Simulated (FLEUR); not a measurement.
## How the smearing moves the magnetism of MnIr

Aim: see how far the moments and order energies of MnIr move with the smearing, and what each rung costs.

Main program and level: FLEUR MaX-R8.1; LDA (VWN); all-electron FLAPW, Dirac cores, scalar-relativistic bands.

## 1. The starting structure

The structure is tetragonal, space group P4/mmm (No. 123). Conventional cell: a = 2.726 Å, b = 2.726 Å, c = 3.643 Å, α = 90.00°, β = 90.00°, γ = 90.00°. Nearest to Mn lie 8 Ir at 2.65 Å and 4 Mn at 2.73 Å. Ir has 8 Mn at 2.65 Å and 4 Ir at 2.73 Å nearest. Farther neighbours are not listed.

Structure file:

```cif
data_structure
_symmetry_space_group_name_H-M 'P4/mmm'
_symmetry_Int_Tables_number 123
_cell_length_a 2.7259
_cell_length_b 2.7259
_cell_length_c 3.6430
_cell_angle_alpha 90.000
_cell_angle_beta 90.000
_cell_angle_gamma 90.000
_cell_volume 27.07
loop_
_atom_site_label
_atom_site_type_symbol
_atom_site_symmetry_multiplicity
_atom_site_Wyckoff_symbol
_atom_site_fract_x
_atom_site_fract_y
_atom_site_fract_z
_atom_site_occupancy
Mn1 Mn 1 d 0.50000 0.50000 0.50000 1
Ir1 Ir 1 a 0.00000 0.00000 0.00000 1
```

## 2. Rung 1 (width 0.5 eV), start ferro +

A wide smearing converges easily but acts like a high temperature on the moments; each rung narrows it.

inpgen writes inp.xml from crystal.txt; cutoffs, mixing, functional, smearing and local orbitals are then set in the file. The k list default-1 (kpts.xml, not shown) is a Γ-centred 10×10×10 mesh; where the ranks do not divide the number of points, some are split in two of half the weight.

Contents of inp.xml:

```
<?xml version="1.0" encoding="UTF-8" standalone="no"?>
<fleurInput fleurInputVersion="0.39">
   <comment>
      MnIr
   </comment>
   <calculationSetup>
      <cutoffs Kmax="3.6" Gmax="10.8" GmaxXC="10.8" numbands="0"/>
      <scfLoop itmax="90" minDistance="0.00002" maxIterBroyd="8" imix="Anderson" alpha="0.05" precondParam="0.0" spinf="2.0" sdNocoIR="T"/>
      <coreElectrons ctail="T" frcor="F" kcrel="0" coretail_lmax="0"/>
      <xcFunctional name="vwn" relativisticCorrections="F"/>
      <magnetism jspins="2"/>
      <soc l_soc="F" theta="0.0" phi="0.0" spav="F"/>
      <expertModes spex="0" secvar="F"/>
      <geometryOptimization l_f="F" forcealpha="1.0" forcemix="BFGS" epsdisp="0.00001" epsforce="0.00001"/>
      <ldaU l_linMix="F" mixParam="0.05" spinf="1.0"/>
   </calculationSetup>
   <cell>
      <bzIntegration valenceElectrons="30.0" mode="hist" fermiSmearingEnergy="0.01837466">
         <kPointListSelection listName="default-1"/>
         <xi:include xmlns:xi="http://www.w3.org/2001/XInclude" href="kpts.xml"> </xi:include>
      </bzIntegration>
      <xi:include xmlns:xi="http://www.w3.org/2001/XInclude" href="sym.xml"> </xi:include>
      <bulkLattice scale="1.0">
         <bravaisMatrix>
            <row-1>    5.1511980964019504     0.0000000000000000     0.0000000000000000</row-1>
            <row-2>    0.0000000000000000     5.1511980964019504     0.0000000000000000</row-2>
            <row-3>    0.0000000000000000     0.0000000000000000     6.8842722719177996</row-3>
         </bravaisMatrix>
      </bulkLattice>
   </cell>
   <atomSpecies>
      <species name="Manganese 3.501" element="Mn" atomicNumber="25">
         <mtSphere radius="2.44" gridPoints="807" logIncrement="0.015"/>
         <atomicCutoffs lmax="10" lnonsphr="8"/>
         <electronConfig flipSpins="F">
            <coreConfig>(1s1/2) (2s1/2) (2p1/2) (2p3/2)</coreConfig>
            <valenceConfig>(3s1/2) (3p1/2) (3p3/2) (4s1/2) (3d3/2) (3d5/2)</valenceConfig>
            <stateOccupation state="(3d3/2)" spinUp="1.2505" spinDown="0.7495"/>
            <stateOccupation state="(3d5/2)" spinUp="3.0" spinDown="0.0"/>
         </electronConfig>
         <energyParameters s="4" p="4" d="3" f="4"/>
         <lo type="SCLO" l="0" n="3" eDeriv="0"/>
         <lo type="SCLO" l="1" n="3" eDeriv="0"/>
      </species>
      <species name="Iridium (Ir)" element="Ir" atomicNumber="77">
         <mtSphere radius="2.44" gridPoints="807" logIncrement="0.017"/>
         <atomicCutoffs lmax="10" lnonsphr="8"/>
         <electronConfig flipSpins="F">
            <coreConfig>(1s1/2) (2s1/2) (2p1/2) (2p3/2) (3s1/2) (3p1/2) (3p3/2) (4s1/2) (3d3/2) (3d5/2) (4p1/2) (4p3/2) (5s1/2) (4d3/2) (4d5/2) (4f5/2) (4f7/2)</coreConfig>
            <valenceConfig>(5p1/2) (5p3/2) (6s1/2) (5d3/2) (5d5/2)</valenceConfig>
            <stateOccupation state="(5d3/2)" spinUp="1.400000" spinDown="1.400000"/>
            <stateOccupation state="(5d5/2)" spinUp="2.100000" spinDown="2.100000"/>
         </electronConfig>
         <energyParameters s="6" p="6" d="5" f="5"/>
         <lo type="SCLO" l="1" n="5" eDeriv="0"/>
      </species>
   </atomSpecies>
   <atomGroups>
      <atomGroup species="Manganese 3.501">
         <relPos label="                   1">1.000/2.000 1.000/2.000 1.000/2.000</relPos>
         <force calculate="T" relaxXYZ="TTT"/>
      </atomGroup>
      <atomGroup species="Iridium (Ir)">
         <relPos label="                   2">.0000000000 .0000000000 .0000000000</relPos>
         <force calculate="T" relaxXYZ="TTT"/>
      </atomGroup>
   </atomGroups>
   <output dos="F" band="F" slice="F">
      <bandDOS minEnergy="-.5*Htr" maxEnergy="0.5*Htr" sigma="0.015" storeEVData="T"/>
      <plotting iplot="0" polar="F">
         <plot TwoD="T" vec1="  1.0  0.0  0.0" vec2="  0.0  1.0  0.0" vec3="  0.0  0.0  1.0" zero="  0.0  0.0  0.0" file="plot"/>
      </plotting>
      <moessbauerParams electricFieldGradient="F" isomerShift="F" coreHyperfine="F" valenceHyperfine="F"/>
   </output>
</fleurInput>
```

Contents of crystal.txt:

```
MnIr
&input film=F cartesian=F /
2.72589664150  0.00000000000  0.00000000000
0.00000000000  2.72589664150  0.00000000000
0.00000000000  0.00000000000  3.64300000000
1.8897261246
1.0 1.0 1.0

2
25 0.50000000000  0.50000000000  0.50000000000 : 3.501
77 0.00000000000  0.00000000000  0.00000000000

&kpt div1=10 div2=10 div3=10 gamma=T /
```

On the command line:

```console
$ OMP_NUM_THREADS=1 inpgen -f crystal.txt > inpgen.log  # inp.xml is then edited as shown
$ OMP_NUM_THREADS=1 mpirun -n 4 fleur_MPI > fleur.log
```

The log of the run:

```text
Welcome to FLEUR        (www.flapw.de)
      MaX-Release 8.1          (www.max-centre.eu)

 ========== k-point set info ==========
 Selected k-point list: default-1
 k-point list type: mesh
 0 x 0 x 0
 Number of k points: 128

 ------------Calculation Setup---------------------------
 Number of MPI-tasks      :            4
 Number of PE/node        :            4
 Number of OMP-threads    :            1
 k-points in parallel     :            4
 pe's per k-point         :            1
 No of k-point loops      :           32
 Eigenvalue solver        :       lapack
 Number of basis functions:          164
 Approximate size of matrices (H+S) per k-point:         0.000 GB
 --------------------------------------------------------
 Iteration:     1   Distance:      17.73985417 me/bohr^3
 Iteration:     2   Distance:      16.89623055 me/bohr^3
 Iteration:     3   Distance:       9.10389739 me/bohr^3
 Iteration:     4   Distance:       7.41821009 me/bohr^3
 Iteration:     5   Distance:       6.83869305 me/bohr^3
 Iteration:     6   Distance:       6.68854889 me/bohr^3
 Iteration:     7   Distance:       6.98044002 me/bohr^3
 Iteration:     8   Distance:       5.53070447 me/bohr^3
 Iteration:     9   Distance:       5.55025348 me/bohr^3
 Iteration:    10   Distance:       5.54538604 me/bohr^3
[... 65 iterations left out ...]
 Iteration:    76   Distance:       0.00007016 me/bohr^3
 Iteration:    77   Distance:       0.00005950 me/bohr^3
 Iteration:    78   Distance:       0.00005245 me/bohr^3
 Iteration:    79   Distance:       0.00005239 me/bohr^3
 Iteration:    80   Distance:       0.00005231 me/bohr^3
 Iteration:    81   Distance:       0.00005174 me/bohr^3
 Iteration:    82   Distance:       0.00004993 me/bohr^3
 Iteration:    83   Distance:       0.00003576 me/bohr^3
 Iteration:    84   Distance:       0.00002171 me/bohr^3
 Iteration:    85   Distance:       0.00001131 me/bohr^3

 ********************************************************************
 Run finished successfully
 Stop message:
   all done
 ********************************************************************

--- out.xml (last complete iteration) ---
<iteration numberForCurrentRun="   85" overallNumber="   85">
         [... left out ...]
         <bandgap value="0.0078720237" units="eV"/>
         <sumValenceSingleParticleEnergies value="-15.1503761783" units="Htr"/>
         <FermiEnergy value="0.4579541621" units="Htr"/>
         <valenceDensity>
            <mtCharges spin="1">
               <mtCharge atomType="1" total="7.0876665" s="1.2056497" p="3.2326264" d="2.6142276" f="0.0262535"/>
               <mtCharge atomType="2" total="6.6323648" s="0.2541633" p="3.1799525" d="3.1659174" f="0.0254811"/>
            </mtCharges>
            <mtCharges spin="2">
               <mtCharge atomType="1" total="7.0876659" s="1.2056498" p="3.2326264" d="2.6142269" f="0.0262535"/>
               <mtCharge atomType="2" total="6.6323648" s="0.2541633" p="3.1799525" d="3.1659174" f="0.0254811"/>
            </mtCharges>
            <spinDependentCharge spin="1" total="15.0000003" interstitial="1.2799690" mtSpheres="13.7200313"/>
            <spinDependentCharge spin="2" total="14.9999997" interstitial="1.2799690" mtSpheres="13.7200307"/>
            <totalCharge value="30.0000000000"/>
         </valenceDensity>
         [... left out ...]
         <magneticMomentsInMTSpheres units="muBohr">
            <globalMagMoment atomType="1" vec="0.00000   0.00000   0.00000"/>
            <localMagMoment atomType="1" vec="0.00000   0.00000   0.00000"/>
            <globalMagMoment atomType="2" vec="0.00000   0.00000   0.00000"/>
            <localMagMoment atomType="2" vec="0.00000   0.00000   0.00000"/>
         </magneticMomentsInMTSpheres>
         [... left out ...]
         <totalEnergy value="   -19004.6385017082" units="Htr">
            <sumOfEigenvalues value="   -11616.6964948398">
               <coreElectrons value="-11601.5461186616"/>
               <valenceElectrons value="-15.1503761783"/>
            </sumOfEigenvalues>
            <densityCoulombPotentialIntegral value="-32608.5079741597"/>
            <densityEffectivePotentialIntegral value="-33124.9213081280"/>
            <chargeDenXCDenIntegral value="-389.1698525556"/>
            <FockExchangeEnergyValence value="0.0000000000"/>
            <FockExchangeEnergyCore value="0.0000000000"/>
         [... left out ...]
            <tkbTimesEntropy value="0.0879966610"/>
            <freeEnergy value="-19004.7264983691"/>
            <extrapolationTo0K value="-19004.6825000387"/>
         </totalEnergy>
         <densityConvergence units="me/bohr^3">
            <chargeDensity spin="1" distance="0.0000081939"/>
            <chargeDensity spin="2" distance="0.0000056274"/>
            <overallChargeDensity distance="0.0000083516"/>
            <spinDensity distance="0.0000113078"/>
         </densityConvergence>
      </iteration>
```

It took 70 s on 4 MPI ranks of AMD EPYC 9R45, shared host; peak memory 0.25 GiB; 4.6 min of CPU time.

Read from the output:

```yaml
free_energy: -517144.9532 eV
program_s_band_gap_on_this_mesh_in_a_metal_only_a_level_spacing: 0.007872 eV
final_state: non-magnetic
```

After 85 cycles the seed has died away: no moment is left.

## 3. Rung 1 (width 0.5 eV), start antiferro q=(1/2,1/2,0) +-

The second start gives the energy difference between the two end states, the quantity that is followed up the ladder. Its q is in fractions of the primitive cell's reciprocal vectors.

The k list default-1 (kpts.xml, not shown) is a Γ-centred 5×10×10 mesh.

Changes to inp.xml since step 2:

```diff
@@ -17,3 +17,3 @@
    <cell>
-      <bzIntegration valenceElectrons="30.0" mode="hist" fermiSmearingEnergy="0.01837466">
+      <bzIntegration valenceElectrons="60.0" mode="hist" fermiSmearingEnergy="0.01837466">
          <kPointListSelection listName="default-1"/>
@@ -24,4 +24,4 @@
          <bravaisMatrix>
-            <row-1>    5.1511980964019504     0.0000000000000000     0.0000000000000000</row-1>
-            <row-2>    0.0000000000000000     5.1511980964019504     0.0000000000000000</row-2>
+            <row-1>   10.3023961928039007     0.0000000000000000     0.0000000000000000</row-1>
+            <row-2>    5.1511980964019504     5.1511980964019504     0.0000000000000000</row-2>
             <row-3>    0.0000000000000000     0.0000000000000000     6.8842722719177996</row-3>
@@ -39,2 +39,15 @@
             <stateOccupation state="(3d5/2)" spinUp="3.0" spinDown="0.0"/>
+         </electronConfig>
+         <energyParameters s="4" p="4" d="3" f="4"/>
+         <lo type="SCLO" l="0" n="3" eDeriv="0"/>
+         <lo type="SCLO" l="1" n="3" eDeriv="0"/>
+      </species>
+      <species name="Manganese -3.501" element="Mn" atomicNumber="25">
+         <mtSphere radius="2.44" gridPoints="807" logIncrement="0.015"/>
+         <atomicCutoffs lmax="10" lnonsphr="8"/>
+         <electronConfig flipSpins="F">
+            <coreConfig>(1s1/2) (2s1/2) (2p1/2) (2p3/2)</coreConfig>
+            <valenceConfig>(3s1/2) (3p1/2) (3p3/2) (4s1/2) (3d3/2) (3d5/2)</valenceConfig>
+            <stateOccupation state="(3d3/2)" spinUp="0.7495" spinDown="1.2505"/>
+            <stateOccupation state="(3d5/2)" spinUp="0.0" spinDown="3.0"/>
          </electronConfig>
@@ -59,3 +72,7 @@
       <atomGroup species="Manganese 3.501">
-         <relPos label="                   1">1.000/2.000 1.000/2.000 1.000/2.000</relPos>
+         <relPos label="                   1">.0000000000 1.000/2.000 1.000/2.000</relPos>
+         <force calculate="T" relaxXYZ="TTT"/>
+      </atomGroup>
+      <atomGroup species="Manganese -3.501">
+         <relPos label="                   2">1.000/2.000 1.000/2.000 1.000/2.000</relPos>
          <force calculate="T" relaxXYZ="TTT"/>
@@ -63,3 +80,4 @@
       <atomGroup species="Iridium (Ir)">
-         <relPos label="                   2">.0000000000 .0000000000 .0000000000</relPos>
+         <relPos label="                   3">.0000000000 .0000000000 .0000000000</relPos>
+         <relPos label="                   4">1.000/2.000 .0000000000 .0000000000</relPos>
          <force calculate="T" relaxXYZ="TTT"/>
```

Contents of crystal.txt:

```
MnIr
&input film=F cartesian=F /
5.45179328300  0.00000000000  0.00000000000
2.72589664150  2.72589664150  0.00000000000
0.00000000000  0.00000000000  3.64300000000
1.8897261246
1.0 1.0 1.0

4
25 0.00000000000  0.50000000000  0.50000000000 : 3.501
25 0.50000000000  0.50000000000  0.50000000000 : -3.501
77 0.00000000000  0.00000000000  0.00000000000
77 0.50000000000  0.00000000000  0.00000000000

&kpt div1=5 div2=10 div3=10 gamma=T /
```

The log of the run:

```text
[banner, memory and clock lines left out]
Welcome to FLEUR        (www.flapw.de)
      MaX-Release 8.1          (www.max-centre.eu)

 ========== k-point set info ==========
 Selected k-point list: default-1
 k-point list type: mesh
 5 x 10 x 10
 Number of k points: 108

 [... set-up left out ...]
 Iteration:     1   Distance:      15.44832951 me/bohr^3
 Iteration:     2   Distance:      14.64030805 me/bohr^3
 Iteration:     3   Distance:       9.27536950 me/bohr^3
 Iteration:     4   Distance:       6.84594426 me/bohr^3
 Iteration:     5   Distance:       6.83009074 me/bohr^3
 Iteration:     6   Distance:       6.08388083 me/bohr^3
 Iteration:     7   Distance:       6.28342767 me/bohr^3
 Iteration:     8   Distance:       5.30514830 me/bohr^3
[... lines left out ...]
[... 44 iterations left out ...]
[... lines left out ...]
 Iteration:    59   Distance:       0.00003427 me/bohr^3
 Iteration:    60   Distance:       0.00003239 me/bohr^3
 Iteration:    61   Distance:       0.00003116 me/bohr^3
 Iteration:    62   Distance:       0.00002524 me/bohr^3
 Iteration:    63   Distance:       0.00002032 me/bohr^3
 Iteration:    64   Distance:       0.00001040 me/bohr^3

 ********************************************************************
 Run finished successfully
 Stop message:
   all done
 ********************************************************************

--- out.xml (last complete iteration) ---
<iteration numberForCurrentRun="   64" overallNumber="   64">
         [... left out ...]
         <bandgap value="0.0206498366" units="eV"/>
         <sumValenceSingleParticleEnergies value="-30.2771154371" units="Htr"/>
         <FermiEnergy value="0.4592399419" units="Htr"/>
         [... left out ...]
         <magneticMomentsInMTSpheres units="muBohr">
            <globalMagMoment atomType="1" vec="0.00000   0.00000   1.40913"/>
            <globalMagMoment atomType="2" vec="0.00000   0.00000  -1.40913"/>
            <globalMagMoment atomType="3" vec="0.00000   0.00000   0.00000"/>
         </magneticMomentsInMTSpheres>
         [... left out ...]
         <totalEnergy value="   -38009.2921167384" units="Htr">
            <sumOfEigenvalues value="   -23233.0116630533">
               <coreElectrons value="-23202.7345476162"/>
               <valenceElectrons value="-30.2771154371"/>
            </sumOfEigenvalues>
         [... left out ...]
            <freeEnergy value="-38009.4538210456"/>
            <extrapolationTo0K value="-38009.3729688920"/>
         </totalEnergy>
         <densityConvergence units="me/bohr^3">
            <chargeDensity spin="1" distance="0.0000064218"/>
            <chargeDensity spin="2" distance="0.0000065797"/>
            <overallChargeDensity distance="0.0000077980"/>
            <spinDensity distance="0.0000104046"/>
         </densityConvergence>
      </iteration>
```

Elapsed: 3.1 min, on 4 MPI ranks; peak memory 0.36 GiB; 13 min of CPU time.

Spin moment in the muffin-tin sphere by atom:

```tsv
atom	spin moment in the muffin-tin sphere (μB)
Mn1	1.41
Mn2	-1.41
Ir3	0.00
Ir4	0.00
```

Read from the output:

```
free energy                                                       : -1034289.9289 eV
program's band gap on this mesh (in a metal only a level spacing) : 0.02065 eV
magnetization                                                     : 0 μB
final state                                                       : antiferromagnetic
```

This start lies -11.2 meV a seeded atom from the first; its largest moment is 1.41 μB.

(Part 1 of 4 ends here.)

[Logs and program files are shortened in this print: banners, set-up blocks, solver, clock and traceback lines can be left out without a mark of their own.]

[Logs are printed without paths, hosts, clocks, repeated set-up lines and the standing remarks that a program may print on its own settings, such as how far it seeks lower states.]

[Hosts, paths, dates, database ids (printed as entryN), source tags and the programs' standing remarks are cut or masked in the printed files.]

[Where a cell is said to come from a database of computed structures, the database is the Materials Project.]
